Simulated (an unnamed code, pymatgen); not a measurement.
## An unknown phase: cell and symmetry from its lines

A single-phase powder gives the lines below with Mo Kα (mean) X-rays, λ = 0.71073 Å. Its formula is LiCdCl3. Its calculated density is 2.67 g/cm³.

The pattern is calculated, not measured: kinematic powder X-ray diffraction, neutral independent atoms without anomalous dispersion, Lorentz-polarisation factor of an unpolarised beam without monochromator (pymatgen; isotropic B of 0.33 Å² (Cd), 0.43 Å² (Cl) and 0.42 Å² (Li)). Listed are lines of intensity 1 or more between 2° and 25°.

| 2θ (°) | I |
| --- | --- |
| 6.584 | 68.4 |
| 8.550 | 100.0 |
| 10.799 | 46.5 |
| 12.103 | 13.7 |
| 13.190 | 10.9 |
| 13.790 | 29.0 |
| 15.739 | 33.3 |
| 17.148 | 40.8 |
| 17.938 | 34.9 |
| 18.386 | 21.3 |
| 19.190 | 24.4 |
| 19.840 | 1.9 |
| 20.309 | 18.3 |
| 21.639 | 14.7 |
| 21.695 | 10.2 |
| 23.305 | 27.8 |
| 23.357 | 21.1 |
| 24.343 | 13.7 |

Q: What are the crystal system, the lattice parameters and the possible space groups?

The lines index on tetragonal axes, where 1/d² = (h² + k²)/a² + l²/c². Least squares over the listed lines gives 1/a² = 0.044002 and 1/c² = 0.026113 Å⁻².

```
2θ (°)  1/d² obs  hkl  1/d² calc
 6.584   0.02611  001    0.02611
 8.550   0.04400  100    0.04400
10.799   0.07012  101    0.07012
12.103   0.08801  110    0.08800
13.190   0.10445  002    0.10445
13.790   0.11412  111    0.11412
15.739   0.14845  102    0.14845
17.148   0.17601  200    0.17601
17.938   0.19246  112    0.19246
18.386   0.20211  201    0.20212
19.190   0.22000  210    0.22001
19.840   0.23501  003    0.23502
20.309   0.24613  211    0.24612
21.639   0.27903  103    0.27902
21.695   0.28046  202    0.28046
23.305   0.32303  113    0.32302
23.357   0.32446  212    0.32446
24.343   0.35201  220    0.35201
```

Cell: a = 4.7672 Å, c = 6.1883 Å; volume 140.6 Å³.

In the true structure no condition holds for general hkl: the lattice is primitive. The space group sets no further condition on zones or rows. Absences alone leave P4, P-4, P4/m, P422, P4mm, P-42m, P-4m2 and P4/mmm; intensities must choose among them.

Z = ρV/(1.6605 M) = 2.67 × 140.6/(1.6605 × 225.71) = 1.00, so Z = 1.

Structure used (LiCdCl₃, P4mm (no. 99)):

```csv
site,atom,x,y,z
1b,Cd,1/2,1/2,0.4459
2c,Cl,1/2,0,0.6214
1b,Cl,1/2,1/2,0.0643
1a,Li,0,0,0.7470
```

The structure is made up (other elements in a known structure type) and was relaxed with DFT (PBEsol) in that symmetry; it need not be stable.

Measured cost of the runs behind these results (LiCdCl3), all on 4 threads of Intel Xeon 6975P-C (Granite Rapids), shared host:

| program | run | level | atoms | k-mesh | cutoff | wall time |
| --- | --- | --- | --- | --- | --- | --- |
| pymatgen | X-ray powder pattern | – | – | – | – | 1 s |
| unnamed code | cell relaxation | PBEsol | 5 | 5×5×5 | 420 eV | 32 s |

[Logs are printed without paths, hosts, clocks, repeated set-up lines and the standing remarks that a program may print on its own settings, such as how far it seeks lower states.]

[A formula made up here can match a known compound.]
